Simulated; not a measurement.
# Molecular dynamics of H-capped Ge nanowire along [112] with a Si core (78 atoms), part 3 of 3

Aim: follow H-capped Ge nanowire along [112] with a Si core (78 atoms) for a short time with forces from DFT, then look at structure and electrons in the last frame.

Kohn-Sham DFT, PBEsol, PAW (set soft_2), plane waves.

The cell: 9 Si, 27 Ge and 42 H. Only the Γ point is sampled, in a cell whose periodic width is 21 Å.

So far. Step 3 (Dynamics started at 900 K): Over the second half of 74 fs the temperature averages 561 K with swings of 64 K r.m.s. The conserved energy stays within 0.19 meV/atom, peak to peak. From first frame to last H has the largest mean square displacement, 0.34 Å² at the end; the farthest move is 1.11 Å. The mean temperature of 561 K lies well off the 900 K of the input, so the thermostat hasn't yet brought the run to equilibrium. The run spans 0.07 ps, too short for its means to be equilibrium values.

## 5. Single point at the last frame

The last frame is solved once more, with the analyses that the dynamics left out.

Input file input.yaml:

```yaml
crystal:
  lattice:
    - [16.49929, 0.0, 0.0]
    - [0.0, 17.14331, 0.0]
    - [0.0, 0.0, 20.78882]
  atoms:
    - { symbol: Si, position: [0.48764, 0.5736, 0.05415] }
    - { symbol: Ge, position: [0.49483, 0.61214, 0.16375] }
    - { symbol: Ge, position: [0.4108, 0.3808, 0.10393] }
    - { symbol: Ge, position: [0.39037, 0.4095, 0.21571] }
    [... 68 atom lines left out ...]
    - { symbol: H, position: [0.68354, 0.38339, 0.7287] }
    - { symbol: H, position: [0.55812, 0.28515, 0.78304] }
    - { symbol: H, position: [0.68239, 0.38896, 0.93008] }
    - { symbol: H, position: [0.70233, 0.60873, 0.86403] }
    - { symbol: H, position: [0.70138, 0.57155, 0.68521] }
    - { symbol: H, position: [0.64008, 0.70432, 0.69073] }
kpoints:
  mp_grid: { grid: [1, 1, 1] }
hamiltonian:
  xc: pbesol
scf:
  occupations: { method: fixed }
output:
  forces: true
  populations: true
  dos:
    method: { smearing: { sigma: 0.1 } }
    de: 0.1
    projected:
      site_lists:
        Ge: [Ge]
        H: [H]
        Si: [Si]
        wire: [0, 1, 2, 3, 4, 5, 6, 7, 8, 9, 10, 11, 12, 13, 14, 15, 16, 17, 18, 19, 20, 21, 22, 23, 24, 25, 26, 27, 28, 29, 30, 31, 32, 33, 34, 35]
        hydrogen: [36, 37, 38, 39, 40, 41, 42, 43, 44, 45, 46, 47, 48, 49, 50, 51, 52, 53, 54, 55, 56, 57, 58, 59, 60, 61, 62, 63, 64, 65, 66, 67, 68, 69, 70, 71, 72, 73, 74, 75, 76, 77]
  eigenvalues: true
  write_density: true
  write_potential: true
  volumetric_format: npy
  elf: true
```

On the command line:

```bash
$ dft run input.yaml --threads 8 --pin off --max-ram 15872MiB --backend cpu --events-out ev --progress --plain --runs-dir out
```

Numbers of over 12 decimals in the logs are rounded to 6 here.

The log of the run:

```text
[...]
Crystal: 78 atoms, lattice volume = 5880.169 Å³
Basis set: ecut = 420 eV, 114891 PW (Γ), exchange–correlation on 240×240×288 points (8 copies of the dense FFT grid, shifted against one another)
Bands: 306, of which v1, the nominal top of the filled ones, is band 228 counted from 1 (227 counted from 0)
Symmetry: 1 space group operations
[...]
k-points: 1
[...]
SCF iter   1: F=—  HF=-121078.446133 eV  |F-HF|=—  |Δ(HF+E_count)|=         —  Δρ=2.31e-3  dr2=5.69e-1  ethr=1.77e-3  ⟨swp⟩=5.0  Hψ=989  notcnv=0  defer=71
[...]
SCF iter   9: F=-121078.332099 eV  HF=-121078.332099 eV  |F-HF|=1.50e-7  |Δ(HF+E_count)|=   1.32e-6  Δρ=8.47e-7  dr2=8.02e-8  ethr=2.19e-11  ⟨swp⟩=23.0  Hψ=3283  notcnv=0
SCF 1 converged in 9 iterations: F = -121078.332099 eV  dr2 = 8.02e-8
[...]
WARN: The output density's exchange-correlation potential varies sharply where the density is thin. Do not read a vacuum level from v_tot or v_xc, or from such a field of the output density. On a cell that repeats whose density bears no net charge and no dipole along the vacuum's axis use v_es (v_loc + v_h of the components); [...]
SCF converged after 9 iterations
Free energy (F): -121078.332099 eV
[...]
Internal energy: -121078.332099 eV  (E = F + TS)
E sigma→0 (E₀):  -121078.332099 eV
Fermi energy:    -3.538964 eV
[...]
--- Forces (eV/Å), atoms counted from 1 ---
  atom   1  Si     0.81280205    -0.15666156     0.39326599
  atom   2  Ge    -1.09102497     0.30977094     0.37170650
  atom   3  Ge    -1.69687803     0.49997317     0.26528074
  atom   4  Ge    -0.46101549     0.00023556     1.28509478
  atom   5  Ge     0.32912883     1.45952241    -1.53067913
  atom   6  Ge    -0.66912129    -1.03467767    -0.62921662
  atom   7  Si     0.52129463    -1.26449236    -0.02259691
  atom   8  Si    -0.07452255     1.08244869    -1.13996025
  atom   9  Si     0.62256257     0.17432102     1.12444332
  atom  10  Ge     0.16557622     0.32136391    -1.04615793
  atom  11  Ge     0.34623988     0.00659354     0.54862862
  atom  12  Ge    -2.52969459    -0.25321495    -0.13008446
  atom  13  Ge    -1.04790761    -0.45924434     0.24688655
  atom  14  Ge    -1.41868955     0.01086339    -0.08302390
[...]
atom  77  H      0.31947173    -0.08654647     0.58985994
  atom  78  H      0.04520571     0.21680922    -0.22636411
  max |Σ_I F_I| component: 2.43e-4 eV/Å
--- Band table (eV) ---
[...]
--- Löwdin populations: 78 sites ---
  site symbol       q [e]
     0     Si      3.9215
     1     Ge     13.9861
     2     Ge     13.8702
[...]
77      H      0.9960
  spilling = 0.005009 (of n_electrons = 456.000000)
```

It took 27 s on 8 threads of Arm Neoverse V2, shared host; peak memory 5.6 GiB; 3.4 min of CPU time.

The program notes that the exchange-correlation potential is rough where the density is thin.

Numbers from this run:

| Item | Value |
| --- | --- |
| free energy | -121078.3321 eV |
| free energy per atom | -1552.2863 eV/atom |
| SCF cycles | 9 |
| r.m.s. force component | 0.6708 eV/Å |
| longest force | 2.546 eV/Å |
| Fermi energy | -3.539 eV |
| gap (highest filled to lowest empty level) | 2.259 eV |
| spilling of the projection | 0.005009 |

Length of the force by element:

```
element  coordination  atoms  mean length of the force (eV/Å)  spread  least  most
     Ge           all     27                             1.31   0.500  0.594  2.55
      H           all     42                            0.820   0.342  0.191  2.02
     Si           all      9                             1.39   0.453  0.881  2.16
```

Löwdin charges by element (they lack the spilled electrons, 0.029 e an atom on average):

```
element  coordination  atoms  mean charge (e)  spread    least    most
     Ge           all     27           0.0778  0.0379   0.0139   0.150
      H           all     42           -0.014  0.0132  -0.0471  0.0135
     Si           all      9           0.0858   0.035   0.0495   0.159
```

By region:

```
  region  atoms  mean length of the force (eV/Å)
    wire     36                             1.33
hydrogen     42                             0.82
```

Density of states as counts of states in windows of 1 eV (from the Fermi level), total and the larger projections:

```
from (eV)  to (eV)  total  wire  Ge p   H s  hydrogen  Ge s  Si p
      -14      -12    0.0   0.0   0.0   0.0       0.0   0.0   0.0
      -12      -11    0.2   0.1   0.0   0.0       0.0   0.1   0.0
      -11      -10    6.6   5.9   0.6   0.7       0.7   3.7   0.2
      -10       -9   16.2  14.1   1.7   2.0       2.0   9.3   1.0
       -9       -8   13.0  10.9   1.5   2.0       2.0   7.1   0.9
       -8       -7    9.9   7.9   1.5   1.9       1.9   4.6   0.8
       -7       -6   15.3  12.1   3.2   3.0       3.0   5.5   1.6
       -6       -5    6.0   4.6   1.5   1.3       1.3   1.3   0.6
       -5       -4    6.6   4.4   2.4   2.0       2.0   0.6   0.5
       -4       -3   29.2  18.3  14.3  10.4      10.4   0.3   3.3
       -3       -2   33.3  22.5  17.1  10.4      10.4   0.5   4.7
       -2       -1   33.3  26.5  17.8   6.5       6.5   0.6   7.9
       -1        0   15.7  13.2   9.9   2.3       2.3   0.3   2.9
        0        1    0.6   0.6   0.4   0.1       0.1   0.0   0.1
        1        2    0.0   0.0   0.0   0.0       0.0   0.0   0.0
        2        3   18.7  14.2   6.0   3.0       3.0   4.0   3.0
        3        4   31.3  21.5  10.8   5.6       5.6   5.2   4.0
        4        5   42.7  23.8  15.0   8.3       8.3   2.9   4.3
```

With fixed occupations the program's Fermi level is the highest filled level; weight inside the gap is the broadening of levels at its edges.

Between -24 and -14 eV lie 270 more states.

The levels nearest the highest filled one (over half full), pooled over k-points and spins:

```
level less the highest filled one (eV)  occupation
                                -0.761           2
                                -0.729           2
                                -0.635           2
                                -0.561           2
                                -0.325           2
                                     0           2
                                  2.26           0
                                  2.42           0
                                  2.55           0
                                  2.64           0
                                  2.73           0
                                  2.77           0
```

Electrostatic potential energy in the ca plane at fractional y = 0.385, with atoms of Ge and Si and H within 0.2 Å of it. With pseudopotentials it is smooth inside the atoms' cores, unlike the true potential.

Ten even steps from '0' (-36 eV) to '9' (2 eV), each cell a mean:
```
99999999999999999999999999999999999999999999
99999999999999999999999999999999999999999999
99999999999999999999999999999999999999999999
99999999999999999999999999999999999999999999
99999999999999999999999999999999999999999999
99999999999999999999999999999999999999999999
99965899999998569999998569999999999999999889
99853566899987469999998446789999998999997227
99974000378756789999998620037875468999999862
99974000378766789999998510026752137899999850
98877666899988764578987766678876666678898875
87667889999998400027864468899999840003777678
88777667899988621147876678999999840003787778
99862001477434678889998755689876677678998754
99972001474000379999996200048752258999998500
99997667887434589999997300158876678999998631
99999999999987369999999877789999822899999988
99999999999999999999999999999999988999999999
99999999999999999999999999999999999999999999
99999999999999999999999999999999999999999999
99999999999999999999999999999999999999999999
99999999999999999999999999999999999999999999
99999999999999999999999999999999999999999999
99999999999999999999999999999999999999999999
```
Columns run along c (16.0 Å, from fractional 0.00 to 0.77 of the cell; values clipped at the 3rd and 97th percentile), rows up along a (16.5 Å). Atoms in or near the plane, at fractional coordinates: Ge at (0.10, 0.41), Si at (0.29, 0.50), Ge at (0.44, 0.37), Si at (0.62, 0.49), Ge at (0.76, 0.38), Ge at (0.11, 0.62), H at (0.59, 0.30), H at (0.07, 0.70), H at (0.25, 0.70), H at (0.41, 0.70), H at (0.73, 0.68).

ELF in the ca plane at fractional y = 0.385, with atoms of Ge and Si and H within 0.2 Å of it. It is the smooth field of the valence electrons, not physical close to the nuclei.

Ten even steps from '0' (0.00 × 1e-1) to '9' (9.98 × 1e-1), each cell a mean:
```
00000000000000000000000000000000000000000000
00000000000000000000000000000000000000000000
00000000000000000000000000000000000000000000
00001000000000110000000110000000000000000000
00366510000015664000015764100000000000000232
03899962000169999400169998510000146510015887
06999984100389999710399999721001489961049999
05999854343369999600289997544434699982059999
01454101356434554100035531136753357751026764
12454101356444565311125431136743234421012432
45677543333357886444457876544444678754445775
76556532000135532257765676410014675325775566
65677654333357764356666776411124674324665676
22443102476434677432246654445544578643224554
00233102475211343100123210147643344310012310
01577654454346787300023311246644578730025432
01799973112589999600146654332237999971058875
00378741000379999400046764200017999960037874
00012200000136775000013431000003899720002431
00000000000001110000000000000000244200000000
00000000000000000000000000000000000000000000
00000000000000000000000000000000000000000000
00000000000000000000000000000000000000000000
00000000000000000000000000000000000000000000
```
Columns run along c (16.0 Å, from fractional 0.00 to 0.77 of the cell), rows up along a (16.5 Å). Atoms in or near the plane, at fractional coordinates: Ge at (0.10, 0.41), Si at (0.29, 0.50), Ge at (0.44, 0.37), Si at (0.62, 0.49), Ge at (0.76, 0.38), Ge at (0.11, 0.62), H at (0.59, 0.30), H at (0.07, 0.70), H at (0.25, 0.70), H at (0.41, 0.70), H at (0.73, 0.68).

Mean Löwdin charges: Ge +0.08, H -0.01, Si +0.09 e (they miss 0.50 % of the electrons, so they add up to more than the cell's charge). Charges this small depend on the projection, at times even in sign. The largest share in the top eV of filled states is Ge p (64 % of the projected weight), and in the lowest eV of empty states Ge p (36 % of the projected weight).

The surroundings of Ge12, which bears the longest force, nearest first, numbered as they follow in the input and with coordinates relative to it.

```
atom      x      y      z  distance (Å)  bonds  Löwdin charge (e)     Fx     Fy  Fz (eV/Å)
Ge12   0.00   0.00   0.00          0.00      4               0.01  -2.53  -0.25      -0.13
 H48  -1.39  -0.64   0.76          1.71      1              -0.03   1.22   0.75      -0.68
Si15   1.75  -0.60   1.33          2.28      4               0.16  -0.49  -1.07       0.53
Ge13  -0.08   2.44   0.00          2.44      4               0.06  -1.05  -0.46       0.25
Ge11  -0.24  -0.60  -2.43          2.52      4               0.15   0.35   0.01       0.55
 H52   1.52  -2.02   1.82          3.11      1              -0.03   0.25  -0.18      -0.41
 H49  -1.54   2.82  -0.53          3.26      1              -0.01   0.72   0.00       0.22
 H46  -1.48   0.20  -2.99          3.34      1               0.00   0.61  -0.27       0.18
 H47  -0.40  -2.12  -2.73          3.48      1              -0.01  -0.10   0.13       0.11
Ge30   3.55  -0.09   0.09          3.56      4               0.03   1.71   0.96      -0.45
 H54  -1.28   0.06   3.39          3.62      1              -0.02   0.67  -0.33       0.94
```

The column of bonds counts only the pairs H-Ge within 1.89 Å, H-Si within 1.78 Å, Ge-Ge within 2.98 Å, Ge-Si within 3.02 Å, Si-Si within 2.88 Å; other neighbours, such as metal atoms beside each other in a compound, aren't counted, and periodic images can show an atom twice.

## 6. Summary of results

| Item | Value |
| --- | --- |
| mean temperature, second half | 561.4 K |
| temperature swing, second half | 63.8 K |
| slope of the conserved energy against time, by least squares | 0.3071 meV/atom/ps |
| free energy per atom | -1552.2863 eV/atom |
| r.m.s. force component | 0.6708 eV/Å |
| gap (highest filled to lowest empty level) | 2.259 eV |
| wall time of the 3 DFT runs | 23 min |

What this shows: Over the second half of 74 fs the temperature averages 561 K with swings of 64 K r.m.s. The conserved energy stays within 0.19 meV/atom, peak to peak. The mean temperature of 561 K lies well off the 900 K of the input, so the thermostat hasn't yet brought the run to equilibrium. The run spans 0.07 ps, too short for its means to be equilibrium values. By these cutoffs all Ge atoms have 4, all H atoms have 1 and all Si atoms have 4 bonded neighbours. The highest filled and lowest empty levels differ by 2.26 eV (at Γ alone); a semilocal functional tends to put such gaps too low.

[Logs are printed without paths, hosts, clocks, repeated set-up lines and the standing remarks that a program may print on its own settings, such as how far it seeks lower states.]

[Hosts, paths, dates, database ids (printed as entryN), source tags and the programs' standing remarks are cut or masked in the printed files.]
